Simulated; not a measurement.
**Simulated STM of Cu(110)-(3x1)-In surface alloy**

Wanted: filled- and empty-state images of Cu(110)-(3x1)-In surface alloy.

Method: plane-wave DFT, PBEsol, built-in PAW, in the first sound run; inputs show where later runs differ.

## Step 1: Starting point

The cell holds 15 atoms: 14 Cu and 1 In. Cell: a = 3.610 Å, b = 7.658 Å, c = 22.565 Å, α = 90.0°, β = 90.0°, γ = 90.0°. Vacuum lies along c.

Coordinates:

```cif
data_structure
_symmetry_space_group_name_H-M 'P 1'
_symmetry_Int_Tables_number 1
_cell_length_a 3.6100
_cell_length_b 7.6580
_cell_length_c 22.5653
_cell_angle_alpha 90.000
_cell_angle_beta 90.000
_cell_angle_gamma 90.000
_cell_volume 623.82
loop_
_atom_site_label
_atom_site_type_symbol
_atom_site_fract_x
_atom_site_fract_y
_atom_site_fract_z
_atom_site_occupancy
Cu1 Cu 0.00000 0.00000 0.37668 1
Cu2 Cu 0.00000 0.33333 0.37668 1
Cu3 Cu 0.00000 0.66667 0.37668 1
Cu4 Cu 0.50000 0.16667 0.43325 1
Cu5 Cu 0.50000 0.50000 0.43325 1
Cu6 Cu 0.50000 0.83333 0.43325 1
Cu7 Cu 0.00000 0.00000 0.48981 1
Cu8 Cu 0.00000 0.33333 0.48981 1
Cu9 Cu 0.00000 0.66667 0.48981 1
Cu10 Cu 0.50000 0.16667 0.54637 1
Cu11 Cu 0.50000 0.50000 0.54637 1
Cu12 Cu 0.50000 0.83333 0.54637 1
Cu13 Cu 0.00000 0.00000 0.60293 1
Cu14 Cu 0.00000 0.33333 0.60293 1
In15 In 0.00000 0.66667 0.62332 1
```

## Step 2: Relaxing the slab

The structure is relaxed first, because levels and dipoles at a surface follow the positions of the outer atoms.

The input, input.yaml:

```yaml
crystal:
  lattice:
    - [3.61, 0.0, 0.0]
    - [0.0, 7.6579664403, 0.0]
    - [0.0, 0.0, 22.5653109602]
  atoms:
    - { symbol: Cu, position: [0.0, 0.0, 0.3766843725] }
    - { symbol: Cu, position: [0.0, 0.33333333, 0.3766843725] }
    - { symbol: Cu, position: [0.0, 0.66666667, 0.3766843725] }
    - { symbol: Cu, position: [0.5, 0.16666667, 0.4332458683] }
    - { symbol: Cu, position: [0.5, 0.5, 0.4332458683] }
    - { symbol: Cu, position: [0.5, 0.83333333, 0.4332458683] }
    - { symbol: Cu, position: [0.0, 0.0, 0.489807364] }
    - { symbol: Cu, position: [0.0, 0.33333333, 0.489807364] }
    - { symbol: Cu, position: [0.0, 0.66666667, 0.489807364] }
    - { symbol: Cu, position: [0.5, 0.16666667, 0.5463688598] }
    - { symbol: Cu, position: [0.5, 0.5, 0.5463688598] }
    - { symbol: Cu, position: [0.5, 0.83333333, 0.5463688598] }
    - { symbol: Cu, position: [0.0, 0.0, 0.6029303555] }
    - { symbol: Cu, position: [0.0, 0.33333333, 0.6029303555] }
    - { symbol: In, position: [0.0, 0.66666667, 0.6233156275] }
kpoints:
  mp_grid: { grid: [8, 4, 1] }
hamiltonian:
  xc: pbesol
scf:
  occupations: { method: fermi_dirac, width: 0.1 }
  convergence: { dr2_threshold: 1.0e-08 }
efield:
  axis: 3
  dipole_correction: true
  ramp_position: 0.97
  ramp_width: 0.06
relax:
  f_tol: 0.015
  max_steps: 90
  constraints: [{ sites: [0, 1, 2, 3, 4, 5] }]
output:
  write_potential: true
  write_density: true
  volumetric_format: npy
```

On the command line:

```
dft run input.yaml --threads 4 --pin off --max-ram 6144MiB --backend cpu --events-out ev --progress --plain --runs-dir out
```

Numbers of over 12 decimals in the logs are rounded to 6 here.

Log:

```text
Engine: dft, aarch64-unknown-linux-gnu
Pseudopotentials: kind: paw
Pseudopotential: Cu, paw, valence charge 19, recommended cutoff 420 eV (normal), Cu.paw
Pseudopotential: In, paw, valence charge 13, recommended cutoff 420 eV (normal), In.paw
Functional definition: PBEsol
  exchange = pbesol_x
  correlation = pbesol_c
Crystal: 15 atoms, lattice volume = 623.824 Å³
Basis set: ecut = 420 eV, 12155 PW (Γ), exchange–correlation on 50×108×320 points (8 copies of the dense FFT grid, shifted against one another)
Bands: 168, of which v1, the nominal top of the filled ones, is band 140 counted from 1 (139 counted from 0)
Symmetry: 4 space group operations
Space group: Pmm2 (ITA 25), of the structure as read, at distance tolerance 8.5e-5 Å
k-points: 15 of 32
Non-local potential: Cu, projectors of the file, l = 0: 3, l = 1: 2, l = 2: 3, l = 3: 1
Non-local potential: In, projectors of the file, l = 0: 2, l = 1: 2, l = 2: 2, l = 3: 2
PAW form: soft (Blöchl's): semilocal exchange-correlation on the pseudo side does not see the compensation charge
PAW frozen core: Cu, regenerated for the run's functional, and the local potential with it (the file was generated under x = pbe(κ = 0.804, μ = 0.219515), c = pbe(β = 0.066725))
PAW frozen core: In, regenerated for the run's functional, and the local potential with it (the file was generated under x = pbe(κ = 0.804, μ = 0.219515), c = pbe(β = 0.066725))
PAW one-centre angular grid: Cu, 590 points (default); XC on 64 Gauss nodes
PAW one-centre angular grid: In, 590 points (default); XC on 64 Gauss nodes
Initial density: superposition of atomic densities (neutral atoms: chi_scale 0, normalization atom), corrected by the library's trained network
Initial wavefunctions: pseudopotential atomic-orbital guess
Functional: x = pbesol(κ = 0.804, μ = 0.123457), c = pbesol(β = 0.046)
SCF iter   1: F=—  HF=-97762.243748 eV  |F-HF|=—  |Δ(HF+E_count)|=         —  Δρ=1.08e-2  dr2=4.84e-1  ethr=1.77e-3  p=0.023 e·Å  D=6.75e-3 V/Å  ΔV_dip=-0.15 eV  dr2_dipole=5.09e-4  V_vac-E_F(+/−)=4.21/4.36 eV  ⟨swp⟩=8.0  Hψ=11074  notcnv=0  defer=157
efield: sawtooth ramp at fractional position 0.9700 (set: `efield.ramp_position`, or a place that a band, a saddle search or an elastic batch's reference lends), width 0.0600; the density the first Hamiltonian is built on has a dipole p = 0.023 e·Å; the dipole correction subtracts the counter field D = 6.75e-3 V/Å, which shifts the + side's vacuum level by -0.15 eV against the − side's; the planar-averaged density in the ramp window peaks in size at 1.2e-5 e/Å³
preconditioner: auto → LDOS  [metal: Δε(μ)=0.011 eV  Ē_g=8.186 eV  σ=0.100 eV  W_gap=0.03  n_scr=142 (ndim 8)  ℏωp=19.2 eV  f_vac=0.641  D(μ)=6.90/eV (n_scr^D=28)  β→1.0]
SCF iter   2: F=—  HF=-97762.834183 eV  |F-HF|=—  |Δ(HF+E_count)|=   5.90e-1  Δρ=2.79e-2  dr2=2.61e0  ethr=1.74e-4  p=0.026 e·Å  D=7.63e-3 V/Å  ΔV_dip=-0.17 eV  dr2_dipole=3.68e-6  V_vac-E_F(+/−)=4.34/4.51 eV  ⟨swp⟩=3.0  Hψ=6229  notcnv=0  defer=226
SCF iter   3: F=—  HF=-97762.174904 eV  |F-HF|=—  |Δ(HF+E_count)|=   6.59e-1  Δρ=4.19e-3  dr2=6.75e-2  ethr=1.74e-4  p=0.021 e·Å  D=6.08e-3 V/Å  ΔV_dip=-0.14 eV  dr2_dipole=1.10e-3  V_vac-E_F(+/−)=4.28/4.41 eV  ⟨swp⟩=2.5  Hψ=4878  notcnv=0  defer=225
SCF iter   4: F=—  HF=-97762.161377 eV  |F-HF|=—  |Δ(HF+E_count)|=   1.35e-2  Δρ=1.57e-3  dr2=9.84e-3  ethr=2.42e-5  p=0.022 e·Å  D=6.44e-3 V/Å  ΔV_dip=-0.15 eV  dr2_dipole=5.32e-6  V_vac-E_F(+/−)=4.28/4.43 eV  ⟨swp⟩=2.1  Hψ=3915  notcnv=0  defer=227
SCF iter   5: F=—  HF=-97762.159650 eV  |F-HF|=—  |Δ(HF+E_count)|=   1.73e-3  Δρ=4.16e-4  dr2=1.04e-3  ethr=3.53e-6  p=0.022 e·Å  D=6.31e-3 V/Å  ΔV_dip=-0.14 eV  dr2_dipole=9.11e-5  V_vac-E_F(+/−)=4.29/4.43 eV  ⟨swp⟩=2.0  Hψ=3454  notcnv=0  defer=227
SCF iter   6: F=—  HF=-97762.159635 eV  |F-HF|=—  |Δ(HF+E_count)|=   1.53e-5  Δρ=1.52e-4  dr2=1.66e-4  ethr=3.72e-7  p=0.022 e·Å  D=6.38e-3 V/Å  ΔV_dip=-0.14 eV  dr2_dipole=1.76e-5  V_vac-E_F(+/−)=4.29/4.43 eV  ⟨swp⟩=2.0  Hψ=3422  notcnv=0  defer=227
SCF iter   7: F=—  HF=-97762.159650 eV  |F-HF|=—  |Δ(HF+E_count)|=   1.48e-5  Δρ=5.04e-5  dr2=3.39e-5  ethr=5.96e-8  p=0.022 e·Å  D=6.37e-3 V/Å  ΔV_dip=-0.14 eV  dr2_dipole=5.65e-6  V_vac-E_F(+/−)=4.29/4.43 eV  ⟨swp⟩=2.0  Hψ=3398  notcnv=0  defer=227
SCF iter   8: F=—  HF=-97762.159642 eV  |F-HF|=—  |Δ(HF+E_count)|=   8.23e-6  Δρ=1.88e-5  dr2=1.68e-6  ethr=1.22e-8  p=0.022 e·Å  D=6.41e-3 V/Å  ΔV_dip=-0.14 eV  dr2_dipole=7.34e-9  V_vac-E_F(+/−)=4.29/4.44 eV  ⟨swp⟩=2.1  Hψ=3475  notcnv=0  defer=227
SCF iter   9: F=—  HF=-97762.159503 eV  |F-HF|=—  |Δ(HF+E_count)|=   1.39e-4  Δρ=1.16e-5  dr2=6.85e-7  ethr=6.01e-10  p=0.022 e·Å  D=6.41e-3 V/Å  ΔV_dip=-0.14 eV  dr2_dipole=2.63e-9  V_vac-E_F(+/−)=4.29/4.44 eV  ⟨swp⟩=2.2  Hψ=3888  notcnv=0  defer=228
SCF iter  10: F=—  HF=-97762.159503 eV  |F-HF|=—  |Δ(HF+E_count)|=   7.22e-7  Δρ=5.59e-6  dr2=1.85e-7  ethr=2.46e-10  p=0.022 e·Å  D=6.42e-3 V/Å  ΔV_dip=-0.14 eV  dr2_dipole=1.06e-8  V_vac-E_F(+/−)=4.29/4.44 eV  ⟨swp⟩=2.0  Hψ=3407  notcnv=0  defer=228
SCF iter  11: F=—  HF=-97762.159504 eV  |F-HF|=—  |Δ(HF+E_count)|=   5.93e-7  Δρ=3.07e-6  dr2=6.36e-8  ethr=6.63e-11  p=0.022 e·Å  D=6.43e-3 V/Å  ΔV_dip=-0.15 eV  dr2_dipole=6.89e-9  V_vac-E_F(+/−)=4.29/4.44 eV  ⟨swp⟩=2.2  Hψ=3387  notcnv=0  defer=228
SCF iter  12: F=—  HF=-97762.159504 eV  |F-HF|=—  |Δ(HF+E_count)|=   1.28e-7  Δρ=2.28e-6  dr2=2.49e-8  ethr=2.28e-11  p=0.022 e·Å  D=6.43e-3 V/Å  ΔV_dip=-0.15 eV  dr2_dipole=5.79e-10  V_vac-E_F(+/−)=4.29/4.44 eV  ⟨swp⟩=2.1  Hψ=3418  notcnv=0  defer=228
SCF iter  13: F=-97762.159504 eV  HF=-97762.159504 eV  |F-HF|=2.61e-8  |Δ(HF+E_count)|=   6.93e-9  Δρ=5.53e-7  dr2=1.85e-9  ethr=3.58e-12  p=0.022 e·Å  D=6.43e-3 V/Å  ΔV_dip=-0.15 eV  dr2_dipole=1.66e-10  V_vac-E_F(+/−)=4.29/4.44 eV  ⟨swp⟩=9.0  Hψ=16075  notcnv=0
SCF 1 converged in 13 iterations: F = -97762.159504 eV  dr2 = 1.85e-9
  greatest PAW one-centre occupation: 1.000 electrons in one spin orbital (limit 2), on the Cu atom at site 2 (counted from 0), in its partial waves of l = 0
relax step   1: F+E_penalty+E_count = -97762.15950410 eV  Δ(F+E_penalty+E_count) = +0.000e0 eV  max|allowed force component| = 6.235e-1 eV/Å  Δτ_max = 0.0000 Å  (13 SCF iters, accepted)
Initial density: handed on by an earlier stage of this run
Initial wavefunctions: those handed on with the density
iter 1 solved again at ethr=4.58e-5 eV; its pass at ethr=3.10e-3 eV (dr2=1.28e-1 eV) is discarded
[...]
efield: sawtooth ramp at fractional position 0.9700 (set: `efield.ramp_position`, or a place that a band, a saddle search or an elastic batch's reference lends), width 0.0600; the density the first Hamiltonian is built on has a dipole p = 0.014 e·Å; the dipole correction subtracts the counter field D = 4.13e-3 V/Å, which shifts the + side's vacuum level by -0.09 eV against the − side's; the planar-averaged density in the ramp window peaks in size at 9.0e-6 e/Å³
preconditioner: auto → LDOS  [metal: Δε(μ)=0.078 eV  Ē_g=8.437 eV  σ=0.100 eV  W_gap=0.19  n_scr=142 (ndim 8)  ℏωp=19.2 eV  f_vac=0.650  D(μ)=5.00/eV (n_scr^D=22)  β→1.0]
SCF iter   2: F=—  HF=-97762.367123 eV  |F-HF|=—  |Δ(HF+E_count)|=   1.80e-3  Δρ=9.48e-4  dr2=4.63e-3  ethr=2.11e-6  p=0.016 e·Å  D=4.65e-3 V/Å  ΔV_dip=-0.10 eV  dr2_dipole=3.51e-4  V_vac-E_F(+/−)=4.25/4.35 eV  ⟨swp⟩=2.2  Hψ=4983  notcnv=0  defer=242
SCF iter   3: F=—  HF=-97762.367571 eV  |F-HF|=—  |Δ(HF+E_count)|=   4.48e-4  Δρ=1.32e-3  dr2=6.36e-3  ethr=1.66e-6  p=0.014 e·Å  D=3.93e-3 V/Å  ΔV_dip=-0.09 eV  dr2_dipole=1.38e-5  V_vac-E_F(+/−)=4.26/4.35 eV  ⟨swp⟩=2.2  Hψ=4292  notcnv=0  defer=242
SCF iter   4: F=—  HF=-97762.366846 eV  |F-HF|=—  |Δ(HF+E_count)|=   7.25e-4  Δρ=8.86e-4  dr2=2.88e-3  ethr=1.66e-6  p=0.014 e·Å  D=3.99e-3 V/Å  ΔV_dip=-0.09 eV  dr2_dipole=7.64e-7  V_vac-E_F(+/−)=4.26/4.35 eV  ⟨swp⟩=1.9  Hψ=2393  notcnv=0  defer=242
SCF iter   5: F=—  HF=-97762.366327 eV  |F-HF|=—  |Δ(HF+E_count)|=   5.19e-4  Δρ=2.85e-4  dr2=2.90e-4  ethr=1.03e-6  p=0.015 e·Å  D=4.21e-3 V/Å  ΔV_dip=-0.09 eV  dr2_dipole=2.62e-9  V_vac-E_F(+/−)=4.25/4.35 eV  ⟨swp⟩=2.0  Hψ=3741  notcnv=0  defer=242
SCF iter   6: F=—  HF=-97762.366216 eV  |F-HF|=—  |Δ(HF+E_count)|=   1.10e-4  Δρ=4.64e-5  dr2=8.08e-6  ethr=1.04e-7  p=0.015 e·Å  D=4.23e-3 V/Å  ΔV_dip=-0.10 eV  dr2_dipole=7.34e-8  V_vac-E_F(+/−)=4.25/4.35 eV  ⟨swp⟩=2.0  Hψ=3403  notcnv=0  defer=242
SCF iter   7: F=—  HF=-97762.366086 eV  |F-HF|=—  |Δ(HF+E_count)|=   1.30e-4  Δρ=1.46e-5  dr2=8.83e-7  ethr=2.89e-9  p=0.015 e·Å  D=4.26e-3 V/Å  ΔV_dip=-0.10 eV  dr2_dipole=3.10e-8  V_vac-E_F(+/−)=4.25/4.35 eV  ⟨swp⟩=2.5  Hψ=4486  notcnv=0  defer=242
SCF iter   8: F=—  HF=-97762.366087 eV  |F-HF|=—  |Δ(HF+E_count)|=   2.29e-7  Δρ=6.64e-6  dr2=2.11e-7  ethr=3.16e-10  p=0.015 e·Å  D=4.26e-3 V/Å  ΔV_dip=-0.10 eV  dr2_dipole=9.16e-9  V_vac-E_F(+/−)=4.25/4.35 eV  ⟨swp⟩=2.0  Hψ=3430  notcnv=0  defer=242
SCF iter   9: F=—  HF=-97762.366087 eV  |F-HF|=—  |Δ(HF+E_count)|=   4.15e-7  Δρ=4.08e-6  dr2=7.40e-8  ethr=7.56e-11  p=0.015 e·Å  D=4.28e-3 V/Å  ΔV_dip=-0.10 eV  dr2_dipole=1.93e-9  V_vac-E_F(+/−)=4.25/4.35 eV  ⟨swp⟩=2.0  Hψ=3469  notcnv=0  defer=242
SCF iter  10: F=-97762.366087 eV  HF=-97762.366087 eV  |F-HF|=3.97e-8  |Δ(HF+E_count)|=   2.62e-9  Δρ=1.38e-6  dr2=8.48e-9  ethr=3.58e-12  p=0.015 e·Å  D=4.28e-3 V/Å  ΔV_dip=-0.10 eV  dr2_dipole=5.07e-10  V_vac-E_F(+/−)=4.25/4.35 eV  ⟨swp⟩=7.9  Hψ=17205  notcnv=0
SCF 4 converged in 10 iterations: F = -97762.366087 eV  dr2 = 8.48e-9
relax step   4: F+E_penalty+E_count = -97762.36608708 eV  Δ(F+E_penalty+E_count) = -3.413e-3 eV  max|allowed force component| = 9.786e-3 eV/Å  Δτ_max = 0.0245 Å  (10 SCF iters, accepted)
NSCF: frozen V_eff on 15 k-points
the band table was solved once a step of the walk had ended and its energy, with any forces and stress, was formed, with the checks that follow a solve (12631 applications of the Hamiltonian). They found nothing against the state; the energy, forces and stress were not computed again (output.eigenvalues in the input reference)
WARN: The output density's exchange-correlation potential varies sharply where the density is thin. Do not read a vacuum level from v_tot or v_xc, or from such a field of the output density. On a cell that repeats whose density bears no net charge and no dipole along the vacuum's axis use v_es (v_loc + v_h of the components); under efield.dipole_correction with no amplitude use v_es + v_field, which holds any externa [...]
SCF converged after 10 iterations
Free energy (F): -97762.366087 eV
Harris-Foulkes:  -97762.366087 eV  (|F-HF|=3.97e-8)
Internal energy: -97762.194478 eV  (E = F + TS)
E sigma→0 (E₀):  -97762.280282 eV
Entropy (-TS):   -0.171609 eV (-11.441 meV/atom)
Fermi energy:    1.848727 eV
Dipole field:    D = 0.004295 V/Å  (p = 0.014808 e·Å, saw-weighted, corrected)
Work function:   Φ+ = 4.2527 eV   Φ− = 4.3496 eV
Levels:          The Fermi level and band energies are counted from a zero that moves with the ramp; work functions are not
--- Per-component energies (eV) ---
  E_band       = -9071.435710
  E_kinetic    = 4443.799644
  E_local      = -567776.842046  (includes V_loc(G=0)·N_el)
  E_nonlocal   = 5874.258176
  E_hartree    = 278362.072143
  E_xc         = -1450.722325
  E_vxc        = -1702.924960  (∫ρ·V_xc dr)
  E_paw        = -26873.743861  (= ΣΔE_a)
  E_vpaw       = -6634.285839  (= ΣTr[D̂ρ^β])
  E_aug_tail   = 0.003545  (compensation charges beyond the density's cutoff)
  E_efield     = 0.000032  (sawtooth field / dipole correction)
  E_vefield    = 0.400759  (∫n·V_field dr)
  E_ewald      = 209655.857481
  E_core_change = 3.122733  (= ΣΔE_core)
  E_smearing   = -0.171609  (= −TS)
  E_closure    = -0.000000  (closes the sum)
  Σ components = -97762.366087   (vs F -97762.366087, Δ=0.00e0)
--- Forces (eV/Å), atoms counted from 1 ---
  atom   1  Cu     0.00000000     0.04694991     0.54565559
  atom   2  Cu     0.00000000    -0.04694991     0.54565559
  atom   3  Cu     0.00000000     0.00000000     0.59123555
  atom   4  Cu     0.00000000     0.00000000    -0.65659601
  atom   5  Cu     0.00000000     0.01506390    -0.50990786
  atom   6  Cu     0.00000000    -0.01506390    -0.50990786
  atom   7  Cu     0.00000000    -0.00157803    -0.00859378
  atom   8  Cu     0.00000000     0.00157803    -0.00859378
  atom   9  Cu     0.00000000     0.00000000     0.00076991
  atom  10  Cu     0.00000000     0.00000000     0.00978557
  atom  11  Cu     0.00000000    -0.00172822     0.00345294
  atom  12  Cu     0.00000000     0.00172822     0.00345294
  atom  13  Cu     0.00000000    -0.00558047    -0.00553433
  atom  14  Cu     0.00000000     0.00558047    -0.00553433
  atom  15  In     0.00000000     0.00000000     0.00461855
  max |Σ_I F_I| component: 4.13e-5 eV/Å
--- Band table (eV; the first three rows and the last of 15) ---
  k-point 0: bands = [... 136 lower, 0.3970, 0.4645, 1.4787, 1.6284, 2.1008, 3.8030, 4.1507, 4.2449, ... 24 higher]
  k-point 1: bands = [... 136 lower, 0.5638, 0.9304, 1.0556, 1.9979, 2.6393, 3.1878, 3.3437, 4.0797, ... 24 higher]
  k-point 2: bands = [... 136 lower, 0.8244, 1.5320, 1.5933, 2.1784, 2.2520, 2.3536, 2.9898, 3.4640, ... 24 higher]
  k-point 14: bands = [... 136 lower, 1.0700, 1.2341, 1.3866, 1.6458, 2.0229, 2.1636, 2.6312, 2.9603, ... 24 higher]
--- Relaxed structure (4 steps of the walk, 4 accepted, 0 SCFs on fresh bases) ---
  F+E_penalty+E_count = -97762.36608708 eV   max|allowed force component| = 9.786e-3 eV/Å
  atoms:
    - { symbol: Cu, position: [0.0, 1.6666666713405223e-9, 0.376684] }
    - { symbol: Cu, position: [0.0, 0.333333, 0.376684] }
    - { symbol: Cu, position: [0.0, 0.666667, 0.376684] }
    - { symbol: Cu, position: [0.5, 0.166667, 0.433246] }
    - { symbol: Cu, position: [0.5, 0.500000, 0.433246] }
    - { symbol: Cu, position: [0.5, 0.833333, 0.433246] }
    - { symbol: Cu, position: [0, 0.000877237, 0.485935] }
    - { symbol: Cu, position: [0, 0.332456, 0.485935] }
    - { symbol: Cu, position: [0.0, 0.666667, 0.486701] }
    - { symbol: Cu, position: [0.5, 0.166667, 0.543662] }
    - { symbol: Cu, position: [0.5, 0.495085, 0.543297] }
    - { symbol: Cu, position: [0.5, 0.838248, 0.543297] }
    - { symbol: Cu, position: [0, 0.00649302, 0.593756] }
    - { symbol: Cu, position: [0, 0.326840, 0.593756] }
    - { symbol: In, position: [0.0, 0.666667, 0.611493] }
```

Elapsed: 3.5 min, on 4 threads of Arm Neoverse V2, shared host; peak memory 2.7 GiB.

Relaxation path:

| step | energy less that of the first step (eV) | largest force component (eV/Å) |
| --- | --- | --- |
| 1 | 0.0000 | 0.6235 |
| 2 | -0.1356 | 0.3915 |
| 3 | -0.2032 | 0.0945 |
| 4 | -0.2066 | 0.0098 |

The run keeps the 4 symmetry operations that it works with, so distortions that break them were not tested.

The atoms that moved most (Å):

| atom | dx | dy | dz | length |
| --- | --- | --- | --- | --- |
| In15 | 0.000 | 0.000 | -0.267 | 0.267 |
| Cu13 | 0.000 | 0.050 | -0.207 | 0.213 |
| Cu14 | 0.000 | -0.050 | -0.207 | 0.213 |
| Cu7 | 0.000 | 0.007 | -0.087 | 0.088 |
| Cu8 | 0.000 | -0.007 | -0.087 | 0.088 |
| Cu12 | 0.000 | 0.038 | -0.069 | 0.079 |
| Cu11 | 0.000 | -0.038 | -0.069 | 0.079 |
| Cu9 | 0.000 | 0.000 | -0.070 | 0.070 |

Numbers from this step:

```
energy at zero smearing        : -97762.2803 eV
work function, upper face      : 4.253 eV
work function, lower face      : 4.350 eV
dipole along the normal        : 0.01481 e·Å
step between the vacuum levels : -0.09692 eV
```

The relaxation took 4 steps and lowered the energy by 0.21 eV; the largest force on the free atoms ends at 0.0098 eV/Å.

The work function of the upper face is 4.25 eV.

(Continued in part 2 of 3.)

[Logs are printed without paths, hosts, clocks, repeated set-up lines and the standing remarks that a program may print on its own settings, such as how far it seeks lower states.]

[Hosts, paths, dates, database ids (printed as entryN), source tags and the programs' standing remarks are cut or masked in the printed files.]
